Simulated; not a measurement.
# Quasi-random alloys: (S,Se) by DFT and G0W0, part 2 of 3

Aim: follow the gap through quasi-random alloys ((S,Se)).

LDA, HSE06 and G0W0, plane waves, PAW. Known limits of the many-body steps: not at the basis limit; no spin-orbit coupling; coarse k mesh.

So far. Step 4 (CdS, x = 0 (Se on 0 of 8 S sites): HSE06): The gap stands +1.33 eV against LDA. Step 5 (Cd4SeS3, x = 0.25 (Se on 2 of 8 S sites): LDA): In a supercell the zone is folded, so edges from different points of the primitive zone can meet at one k.

### 6. Cd4SeS3, x = 0.25 (Se on 2 of 8 S sites): HSE06

This step: DFT, HSE06, plane waves, PAW; PAW set soft_1.

input.yaml reads:

```yaml
crystal:
  lattice:
    - [-2.0582993964, -3.5650791317, 6.7127968197]
    - [-2.0566776837, -3.562270243, -6.7107988658]
    - [4.119441383, -7.1299268412, 0.0009989769]
  atoms:
    - { symbol: Cd, position: [0.8187043001, 0.8302893315, 0.8390993905] }
    - { symbol: Cd, position: [0.3375881731, 0.3367475437, 0.8373337144] }
    - { symbol: Cd, position: [0.8318168368, 0.833061996, 0.3323419624] }
    - { symbol: Cd, position: [0.3443328936, 0.3342949639, 0.3242872801] }
    - { symbol: Cd, position: [0.9186201738, 0.408582244, 0.1757127199] }
    - { symbol: Cd, position: [0.4141587992, 0.9154039584, 0.1676580376] }
    - { symbol: Cd, position: [0.9078036907, 0.419388722, 0.6609006095] }
    - { symbol: Cd, position: [0.4249218875, 0.9240812581, 0.6626662856] }
    - { symbol: Se, position: [0.0192676547, 0.6455467511, 0.8369289516] }
    - { symbol: S, position: [0.5184262, 0.1440190632, 0.8358884278] }
    - { symbol: S, position: [0.0201811425, 0.6485734595, 0.3299770799] }
    - { symbol: S, position: [0.5262007453, 0.1439848374, 0.3311073012] }
    - { symbol: S, position: [0.1073080465, 0.2250921386, 0.1688926988] }
    - { symbol: S, position: [0.6001582223, 0.7285505394, 0.1700229201] }
    - { symbol: Se, position: [0.1061966064, 0.2324757027, 0.6630710484] }
    - { symbol: S, position: [0.6043146278, 0.7299074909, 0.6641115722] }
kpoints:
  mp_grid: { grid: [2, 2, 2] }
  band_path:
    path:
      - [0.0, 0.0, 0.0]
      - [0.5, 0.0, 0.0]
      - [0.0, 0.5, 0.0]
      - [0.0, 0.0, 0.5]
      - [0.5, 0.5, 0.5]
    npoints: 1
hamiltonian:
  xc: hse06
  pseudopotentials: { kind: paw, paw: { folder: soft_1 } }
scf:
  occupations: { method: fixed }
  n_extra_bands: 9
output:
  eigenvalues: true
```

Started as:

```bash
$ dft run input.yaml --threads 4 --pin off --max-ram 17510MiB --backend cpu --events-out ev --progress --plain --runs-dir out
```

Numbers of over 12 decimals in the logs are rounded to 6 here.

What it wrote:

```text
[...]
Crystal: 16 atoms, lattice volume = 393.984 Å³
Basis set: ecut = 420 eV, 7709 PW (Γ)
Bands: 123, of which v1, the nominal top of the filled ones, is band 114 counted from 1 (113 counted from 0)
Symmetry: 2 space group operations
[...]
k-points: 6 of 8
[...]
SCF iter   1: F=—  HF=-82397.872073 eV  |F-HF|=—  |Δ(HF+E_count)|=         —  Δρ=3.98e-2  dr2=7.48e0  ethr=1.00e-1  ⟨swp⟩=6.8  Hψ=1984  notcnv=0
[...]
Fermi energy:    7.021836 eV
[...]
--- Band table (eV; the first three rows and the last of 6) ---
  k-point 0: bands = [... 110 lower, 6.1532, 6.9374, 6.9865, 7.0218, 9.1483, 10.7332, 11.2957, 11.2999, ... 5 higher]
  k-point 1: bands = [... 110 lower, 6.2725, 6.3666, 6.5686, 6.7288, 10.9508, 11.0321, 11.9580, 12.0230, ... 5 higher]
  k-point 2: bands = [... 110 lower, 6.2092, 6.2351, 6.2795, 6.5068, 11.1275, 11.1601, 12.0892, 12.1506, ... 5 higher]
  k-point 5: bands = [... 110 lower, 5.7677, 5.7677, 6.1245, 6.1245, 11.7463, 11.7463, 11.9006, 11.9006, ... 5 higher]
[key lines of the parts left out:]
Free energy (F): -82433.465913 eV
```

It took 3.7 min on 4 threads of Arm Neoverse V1, shared host; peak memory 5.4 GiB; 13 min of CPU time.

This step gave:

| Quantity | Value |
| --- | --- |
| gap | 2.126 eV |
| valence top at | Γ |
| conduction bottom at | Γ |
| least direct gap | 2.126 eV |

The gap stands +1.29 eV against LDA.

### 7. Cd2SeS, x = 0.5 (Se on 4 of 8 S sites): LDA

This step: DFT, LDA, plane waves, PAW; PAW set soft_1.

input.yaml reads:

```yaml
crystal:
  lattice:
    - [-2.0787016245, -3.6018459237, 6.7866625483]
    - [-2.0806233061, -3.6004160606, -6.7864916344]
    - [4.1629153783, -7.2043349301, 0.001354672]
  atoms:
    - { symbol: Cd, position: [0.8272877643, 0.8243766208, 0.8363658474] }
    - { symbol: Cd, position: [0.3489486815, 0.3346617058, 0.8286652384] }
    - { symbol: Cd, position: [0.8172956252, 0.8322346302, 0.3383480366] }
    - { symbol: Cd, position: [0.339352709, 0.3434812226, 0.3296040975] }
    - { symbol: Cd, position: [0.9194956459, 0.4264249452, 0.156695949] }
    - { symbol: Cd, position: [0.4221936401, 0.9167822935, 0.1582798437] }
    - { symbol: Cd, position: [0.9111481846, 0.4166208149, 0.6749370807] }
    - { symbol: Cd, position: [0.4128046998, 0.9071323021, 0.6769720701] }
    - { symbol: S, position: [0.0209637222, 0.6492035436, 0.8310046459] }
    - { symbol: S, position: [0.524516143, 0.14206953, 0.8319944031] }
    - { symbol: Se, position: [0.0176754071, 0.6492887312, 0.3349939866] }
    - { symbol: Se, position: [0.5204043118, 0.1415902625, 0.3360800718] }
    - { symbol: Se, position: [0.1062338701, 0.2318961463, 0.162416419] }
    - { symbol: S, position: [0.6056848396, 0.7308617035, 0.1630034873] }
    - { symbol: Se, position: [0.1039719276, 0.2275672204, 0.6698681085] }
    - { symbol: S, position: [0.6020228286, 0.7258083279, 0.6707707144] }
kpoints:
  mp_grid: { grid: [4, 4, 4] }
  band_path:
    path:
      - [[0.0, 0.0, 0.0], [0.5, 0.0, 0.0]]
      - [[0.0, 0.5, 0.0], [0.0, 0.0, 0.0], [0.0, 0.0, 0.5]]
      - [[0.5, 0.5, 0.5], [0.0, 0.0, 0.0]]
    npoints: 10
hamiltonian:
  xc: lda
  pseudopotentials: { kind: paw, paw: { folder: soft_1 }, xc_functional: pbe }
scf:
  occupations: { method: fermi_dirac, width: 0.02 }
  n_extra_bands: 9
output:
  eigenvalues: true
  write_density: true
  write_potential: true
  elf: true
  volumetric_format: npy
```

What it wrote:

```text
[...]
Crystal: 16 atoms, lattice volume = 406.839 Å³
Basis set: ecut = 420 eV, 7957 PW (Γ)
Bands: 133, of which v1, the nominal top of the filled ones, is band 124 counted from 1 (123 counted from 0)
Symmetry: 1 space group operations
[...]
k-points: 36 of 64 (time reversal used)
[...]
--- Band table (eV; the first three rows and the last of 36) ---
  k-point 0: bands = [... 120 lower, 6.7163, 7.3421, 7.3980, 7.4360, 8.1184, 9.6907, 10.3317, 10.3595, ... 5 higher]
  k-point 1: bands = [... 120 lower, 6.4253, 6.7159, 7.2265, 7.3214, 9.0557, 10.3248, 10.5967, 10.7513, ... 5 higher]
  k-point 2: bands = [... 120 lower, 6.7476, 6.8550, 6.9471, 7.1409, 9.9861, 10.0991, 10.9313, 11.0176, ... 5 higher]
  k-point 35: bands = [... 120 lower, 6.1544, 6.4116, 6.4246, 6.6939, 10.7136, 10.7584, 10.9071, 10.9377, ... 5 higher]
[key lines of the parts left out:]
SCF converged after 10 iterations
Free energy (F): -89963.929192 eV
Fermi energy:    7.778804 eV
```

Elapsed: 2.2 min, on 4 threads; peak memory 2.8 GiB.

This step gave:

```
gap                  : 0.6824 eV
valence top at       : Γ
conduction bottom at : Γ
least direct gap     : 0.6824 eV
```

In a supercell the zone is folded, so edges from different points of the primitive zone can meet at one k.

The cell holds 16 atoms: 8 Cd, 4 S and 4 Se. Cell: a = 7.959 Å, b = 7.959 Å, c = 8.321 Å, α = 74.9°, β = 74.9°, γ = 117.0°. It derives from CdS.

The structure was relaxed with LDA.

### 8. Cd2SeS, x = 0.5 (Se on 4 of 8 S sites): HSE06

This step: DFT, HSE06, plane waves, PAW; PAW set soft_1.

input.yaml, as its differences from that of step 7:

```diff
@@ -23,14 +23,16 @@
 kpoints:
-  mp_grid: { grid: [4, 4, 4] }
+  mp_grid: { grid: [2, 2, 2] }
   band_path:
     path:
-      - [[0.0, 0.0, 0.0], [0.5, 0.0, 0.0]]
-      - [[0.0, 0.5, 0.0], [0.0, 0.0, 0.0], [0.0, 0.0, 0.5]]
-      - [[0.5, 0.5, 0.5], [0.0, 0.0, 0.0]]
-    npoints: 10
+      - [0.0, 0.0, 0.0]
+      - [0.5, 0.0, 0.0]
+      - [0.0, 0.5, 0.0]
+      - [0.0, 0.0, 0.5]
+      - [0.5, 0.5, 0.5]
+    npoints: 1
 hamiltonian:
-  xc: lda
-  pseudopotentials: { kind: paw, paw: { folder: soft_1 }, xc_functional: pbe }
+  xc: hse06
+  pseudopotentials: { kind: paw, paw: { folder: soft_1 } }
 scf:
-  occupations: { method: fermi_dirac, width: 0.02 }
+  occupations: { method: fixed }
   n_extra_bands: 9
@@ -38,5 +40 @@
   eigenvalues: true
-  write_density: true
-  write_potential: true
-  elf: true
-  volumetric_format: npy
```

What it wrote:

```text
[...]
Crystal: 16 atoms, lattice volume = 406.839 Å³
Basis set: ecut = 420 eV, 7957 PW (Γ)
Bands: 133, of which v1, the nominal top of the filled ones, is band 124 counted from 1 (123 counted from 0)
Symmetry: 1 space group operations
[...]
k-points: 8
[...]
SCF iter   1: F=—  HF=-91532.718980 eV  |F-HF|=—  |Δ(HF+E_count)|=         —  Δρ=4.61e-2  dr2=9.98e0  ethr=1.00e-1  ⟨swp⟩=7.2  Hψ=2843  notcnv=0
[...]
Fermi energy:    7.142197 eV
[...]
--- Band table (eV; the first three rows and the last of 8) ---
  k-point 0: bands = [... 120 lower, 6.3927, 7.0514, 7.0965, 7.1422, 9.0972, 10.6563, 11.2296, 11.2516, ... 5 higher]
  k-point 1: bands = [... 120 lower, 6.4136, 6.5076, 6.6630, 6.8475, 10.9190, 11.0255, 11.8999, 11.9598, ... 5 higher]
  k-point 2: bands = [... 120 lower, 6.2281, 6.3335, 6.5016, 6.6598, 11.0588, 11.1878, 12.0437, 12.0898, ... 5 higher]
  k-point 7: bands = [... 120 lower, 5.8299, 6.0624, 6.0765, 6.3892, 11.6695, 11.7149, 11.8678, 11.9031, ... 5 higher]
[key lines of the parts left out:]
Free energy (F): -91569.339064 eV
```

It took 5 min on 4 threads; peak memory 6.6 GiB; 19 min of CPU time.

This step gave:

```
gap                  : 1.955 eV
valence top at       : Γ
conduction bottom at : Γ
least direct gap     : 1.955 eV
```

The gap stands +1.27 eV against LDA.

### 9. Cd4Se3S, x = 0.75 (Se on 6 of 8 S sites): LDA

This step: DFT, LDA, plane waves, PAW; PAW set soft_1.

input.yaml reads:

```yaml
crystal:
  lattice:
    - [-2.1018699504, -3.6405455451, 6.8637177542]
    - [-2.1006113359, -3.6383655608, -6.8621671382]
    - [4.2057091857, -7.2807747343, 0.000775308]
  atoms:
    - { symbol: Cd, position: [0.828569049, 0.8296627747, 0.8291947964] }
    - { symbol: Cd, position: [0.3475229118, 0.3375881276, 0.8273120604] }
    - { symbol: Cd, position: [0.8221412336, 0.8326987158, 0.3423692483] }
    - { symbol: Cd, position: [0.334646922, 0.334184357, 0.3340388584] }
    - { symbol: Cd, position: [0.9186857805, 0.4182232155, 0.1659611416] }
    - { symbol: Cd, position: [0.4145104819, 0.925067964, 0.1576307517] }
    - { symbol: Cd, position: [0.9077638455, 0.4088575712, 0.6708052036] }
    - { symbol: Cd, position: [0.4248349723, 0.9149001881, 0.6726879396] }
    - { symbol: Se, position: [0.0237471441, 0.6470185595, 0.8307777899] }
    - { symbol: S, position: [0.5223201963, 0.1458961958, 0.8303529487] }
    - { symbol: Se, position: [0.0160571914, 0.6472748144, 0.3359672997] }
    - { symbol: Se, position: [0.5215685002, 0.1422496038, 0.3368407016] }
    - { symbol: Se, position: [0.1084092018, 0.2290903054, 0.1631592984] }
    - { symbol: Se, position: [0.6020244911, 0.7332421141, 0.1640327003] }
    - { symbol: Se, position: [0.104524934, 0.2277963494, 0.6692222101] }
    - { symbol: S, position: [0.602673145, 0.7262491445, 0.6696470513] }
kpoints:
  mp_grid: { grid: [4, 4, 4] }
  band_path:
    path:
      - [[0.0, 0.0, 0.0], [0.5, 0.0, 0.0]]
      - [[0.0, 0.5, 0.0], [0.0, 0.0, 0.0], [0.0, 0.0, 0.5]]
      - [[0.5, 0.5, 0.5], [0.0, 0.0, 0.0]]
    npoints: 10
hamiltonian:
  xc: lda
  pseudopotentials: { kind: paw, paw: { folder: soft_1 }, xc_functional: pbe }
scf:
  occupations: { method: fermi_dirac, width: 0.02 }
  n_extra_bands: 9
output:
  eigenvalues: true
  write_density: true
  write_potential: true
  elf: true
  volumetric_format: npy
```

What it wrote:

```text
[...]
Crystal: 16 atoms, lattice volume = 420.083 Å³
Basis set: ecut = 420 eV, 8153 PW (Γ)
Bands: 143, of which v1, the nominal top of the filled ones, is band 134 counted from 1 (133 counted from 0)
Symmetry: 2 space group operations
[...]
k-points: 24 of 64 (time reversal used)
[...]
--- Band table (eV; the first three rows and the last of 24) ---
  k-point 0: bands = [... 130 lower, 6.6686, 7.4100, 7.4728, 7.4934, 8.0516, 9.6273, 10.2969, 10.2981, ... 5 higher]
  k-point 1: bands = [... 130 lower, 6.4623, 6.7411, 7.2915, 7.3774, 9.0392, 10.2845, 10.5499, 10.7004, ... 5 higher]
  k-point 2: bands = [... 130 lower, 6.8298, 6.9332, 6.9832, 7.1819, 9.9636, 10.0703, 10.8886, 10.9500, ... 5 higher]
  k-point 23: bands = [... 130 lower, 6.3494, 6.3494, 6.6222, 6.6222, 10.7034, 10.7034, 10.8798, 10.8798, ... 5 higher]
[key lines of the parts left out:]
SCF converged after 10 iterations
Free energy (F): -98991.134771 eV
Fermi energy:    7.775735 eV
```

It took 2 min on 4 threads; peak memory 2.8 GiB; 8 min of CPU time.

Numbers from this step:

```yaml
gap: 0.5581 eV
valence_top_at: Γ
conduction_bottom_at: Γ
least_direct_gap: 0.5581 eV
```

In a supercell the zone is folded, so edges from different points of the primitive zone can meet at one k.

The electronic bands at the labelled points (eV, zero at the top of the highest nominally filled band):

```csv
point,band 131,band 132,band 133,band 134,band 135,band 136,band 137,band 138
Γ,-0.82,-0.08,-0.02,0.00,0.56,2.13,2.80,2.80
halfway,-1.10,-0.95,-0.27,-0.18,1.74,2.72,2.82,3.03
X,-0.81,-0.67,-0.64,-0.54,2.62,2.71,3.47,3.59
jump to Y,-0.78,-0.73,-0.71,-0.50,2.63,2.69,3.48,3.59
halfway,-1.08,-0.97,-0.29,-0.17,1.74,2.70,2.83,3.03
Γ,-0.82,-0.08,-0.02,0.00,0.56,2.13,2.80,2.80
halfway,-1.03,-0.75,-0.20,-0.12,1.55,2.79,3.06,3.21
Z,-0.66,-0.56,-0.51,-0.31,2.47,2.58,3.40,3.46
jump to R,-1.14,-1.14,-0.87,-0.87,3.21,3.21,3.39,3.39
halfway,-1.33,-1.28,-0.46,-0.45,2.38,3.46,3.50,3.52
Γ,-0.82,-0.08,-0.02,0.00,0.56,2.13,2.80,2.80
```

Symmetry: Cc, No. 9, monoclinic system. Conventional cell: a = 8.405 Å, b = 14.565 Å, c = 8.046 Å, α = 90.00°, β = 121.47°, γ = 90.00°. Nearest to Cd lie 1 S at 2.51 Å and 3 Se at 2.59 to 2.60 Å. Cd has 2 S at 2.52 Å and 2 Se at 2.60 to 2.61 Å nearest. Nearest to Cd lie 1 S at 2.51 Å and 3 Se at 2.60 Å. Nearest to Cd lie 4 Se at 2.58 to 2.60 Å. Nearest to Se lie 4 Cd at 2.58 to 2.60 Å. Nearest to S lie 4 Cd at 2.51 to 2.52 Å. It derives from CdS. Farther neighbours and most contacts between anions are not listed.

The structure was relaxed with LDA.

### 10. Cd4Se3S, x = 0.75 (Se on 6 of 8 S sites): HSE06

This step: DFT, HSE06, plane waves, PAW; PAW set soft_1.

input.yaml, as its differences from that of step 9:

```diff
@@ -23,14 +23,16 @@
 kpoints:
-  mp_grid: { grid: [4, 4, 4] }
+  mp_grid: { grid: [2, 2, 2] }
   band_path:
     path:
-      - [[0.0, 0.0, 0.0], [0.5, 0.0, 0.0]]
-      - [[0.0, 0.5, 0.0], [0.0, 0.0, 0.0], [0.0, 0.0, 0.5]]
-      - [[0.5, 0.5, 0.5], [0.0, 0.0, 0.0]]
-    npoints: 10
+      - [0.0, 0.0, 0.0]
+      - [0.5, 0.0, 0.0]
+      - [0.0, 0.5, 0.0]
+      - [0.0, 0.0, 0.5]
+      - [0.5, 0.5, 0.5]
+    npoints: 1
 hamiltonian:
-  xc: lda
-  pseudopotentials: { kind: paw, paw: { folder: soft_1 }, xc_functional: pbe }
+  xc: hse06
+  pseudopotentials: { kind: paw, paw: { folder: soft_1 } }
 scf:
-  occupations: { method: fermi_dirac, width: 0.02 }
+  occupations: { method: fixed }
   n_extra_bands: 9
@@ -38,5 +40 @@
   eigenvalues: true
-  write_density: true
-  write_potential: true
-  elf: true
-  volumetric_format: npy
```

What it wrote:

```text
[...]
Crystal: 16 atoms, lattice volume = 420.083 Å³
Basis set: ecut = 420 eV, 8153 PW (Γ)
Bands: 143, of which v1, the nominal top of the filled ones, is band 134 counted from 1 (133 counted from 0)
Symmetry: 2 space group operations
[...]
k-points: 6 of 8
[...]
SCF iter   1: F=—  HF=-100667.154931 eV  |F-HF|=—  |Δ(HF+E_count)|=         —  Δρ=4.99e-2  dr2=1.08e1  ethr=1.00e-1  ⟨swp⟩=7.0  Hψ=2257  notcnv=0
[...]
Fermi energy:    7.221779 eV
[...]
--- Band table (eV; the first three rows and the last of 6) ---
  k-point 0: bands = [... 130 lower, 6.3529, 7.1438, 7.1981, 7.2218, 9.0384, 10.5853, 11.1833, 11.1851, ... 5 higher]
  k-point 1: bands = [... 130 lower, 6.5188, 6.6208, 6.7143, 6.9065, 10.8873, 10.9978, 11.8373, 11.8764, ... 5 higher]
  k-point 2: bands = [... 130 lower, 6.4120, 6.4400, 6.4833, 6.7050, 11.0532, 11.1073, 11.9505, 12.0449, ... 5 higher]
  k-point 5: bands = [... 130 lower, 6.0041, 6.0041, 6.3180, 6.3180, 11.6564, 11.6564, 11.8289, 11.8289, ... 5 higher]
[key lines of the parts left out:]
Free energy (F): -100705.243281 eV
```

Wall time 4.6 min (4 threads); peak memory 5.7 GiB.

This step gave:

```yaml
gap: 1.817 eV
valence_top_at: Γ
conduction_bottom_at: Γ
least_direct_gap: 1.817 eV
```

The gap stands +1.26 eV against LDA.

### 11. CdSe, x = 1 (Se on 8 of 8 S sites): LDA

This step: DFT, LDA, plane waves, PAW; PAW set soft_1.

input.yaml reads:

```yaml
crystal:
  lattice:
    - [-2.1235670336, -3.6781259955, 6.9431292021]
    - [-2.1235670336, -3.6781259955, -6.9431292021]
    - [4.2472640351, -7.356327028, 0.0]
  atoms:
    - { symbol: Cd, position: [0.8332904078, 0.8333973604, 0.8333122318] }
    - { symbol: Cd, position: [0.3332904078, 0.3333973604, 0.8333122318] }
    - { symbol: Cd, position: [0.8332904078, 0.8333973604, 0.3333122318] }
    - { symbol: Cd, position: [0.3332904078, 0.3333973604, 0.3333122318] }
    - { symbol: Cd, position: [0.9166026396, 0.4167095922, 0.1666877682] }
    - { symbol: Cd, position: [0.4166026396, 0.9167095922, 0.1666877682] }
    - { symbol: Cd, position: [0.9166026396, 0.4167095922, 0.6666877682] }
    - { symbol: Cd, position: [0.4166026396, 0.9167095922, 0.6666877682] }
    - { symbol: Se, position: [0.0208746105, 0.6457676579, 0.8333577316] }
    - { symbol: Se, position: [0.5208746105, 0.1457676579, 0.8333577316] }
    - { symbol: Se, position: [0.0208746105, 0.6457676579, 0.3333577316] }
    - { symbol: Se, position: [0.5208746105, 0.1457676579, 0.3333577316] }
    - { symbol: Se, position: [0.1042323421, 0.2291253895, 0.1666422684] }
    - { symbol: Se, position: [0.6042323421, 0.7291253895, 0.1666422684] }
    - { symbol: Se, position: [0.1042323421, 0.2291253895, 0.6666422684] }
    - { symbol: Se, position: [0.6042323421, 0.7291253895, 0.6666422684] }
kpoints:
  mp_grid: { grid: [4, 4, 4] }
  band_path:
    path:
      - [[0.0, 0.0, 0.0], [0.5, 0.0, 0.0]]
      - [[0.0, 0.5, 0.0], [0.0, 0.0, 0.0], [0.0, 0.0, 0.5]]
      - [[0.5, 0.5, 0.5], [0.0, 0.0, 0.0]]
    npoints: 10
hamiltonian:
  xc: lda
  pseudopotentials: { kind: paw, paw: { folder: soft_1 }, xc_functional: pbe }
scf:
  occupations: { method: fermi_dirac, width: 0.02 }
  n_extra_bands: 9
output:
  eigenvalues: true
  write_density: true
  write_potential: true
  elf: true
  volumetric_format: npy
```

What it wrote:

```text
[...]
Crystal: 16 atoms, lattice volume = 433.857 Å³
Basis set: ecut = 420 eV, 8469 PW (Γ)
Bands: 153, of which v1, the nominal top of the filled ones, is band 144 counted from 1 (143 counted from 0)
Symmetry: 16 space group operations
[...]
k-points: 18 of 64 (time reversal used)
[...]
--- Band table (eV; the first three rows and the last of 18) ---
  k-point 0: bands = [... 140 lower, 6.6916, 7.4472, 7.5143, 7.5144, 7.9760, 9.5526, 10.2525, 10.2525, ... 5 higher]
  k-point 1: bands = [... 140 lower, 6.4761, 6.8067, 7.3229, 7.3915, 9.0218, 10.2459, 10.4939, 10.6681, ... 5 higher]
  k-point 2: bands = [... 140 lower, 6.9358, 6.9358, 7.0938, 7.0938, 9.9923, 9.9923, 10.8611, 10.8611, ... 5 higher]
  k-point 17: bands = [... 140 lower, 6.5257, 6.5257, 6.5257, 6.5257, 10.7492, 10.7492, 10.7492, 10.7492, ... 5 higher]
[key lines of the parts left out:]
SCF converged after 9 iterations
Free energy (F): -108018.392027 eV
Fermi energy:    7.752323 eV
```

Run time: 1.7 min. Hardware: 4 threads; peak memory 3 GiB; 6.6 min of CPU time.

This step gave:

```
gap                  : 0.4616 eV
valence top at       : Γ
conduction bottom at : Γ
least direct gap     : 0.4616 eV
```

In a supercell the zone is folded, so edges from different points of the primitive zone can meet at one k.

[end of part 2 of 3]

[Paths, hosts, dates, memory and timing lines, banners, echoed tables and standing remarks are left out of the program output.]

[Logs are printed without paths, hosts, clocks, repeated set-up lines and the standing remarks that a program may print on its own settings, such as how far it seeks lower states.]

[Runs of the session that timed out or met a known fault of the program may be left out.]

[Cells called generated may have been cut or substituted from an entry of the Crystallography Open Database or the Materials Project.]

[Hosts, paths, dates, database ids (printed as entryN), source tags and the programs' standing remarks are cut or masked in the printed files.]
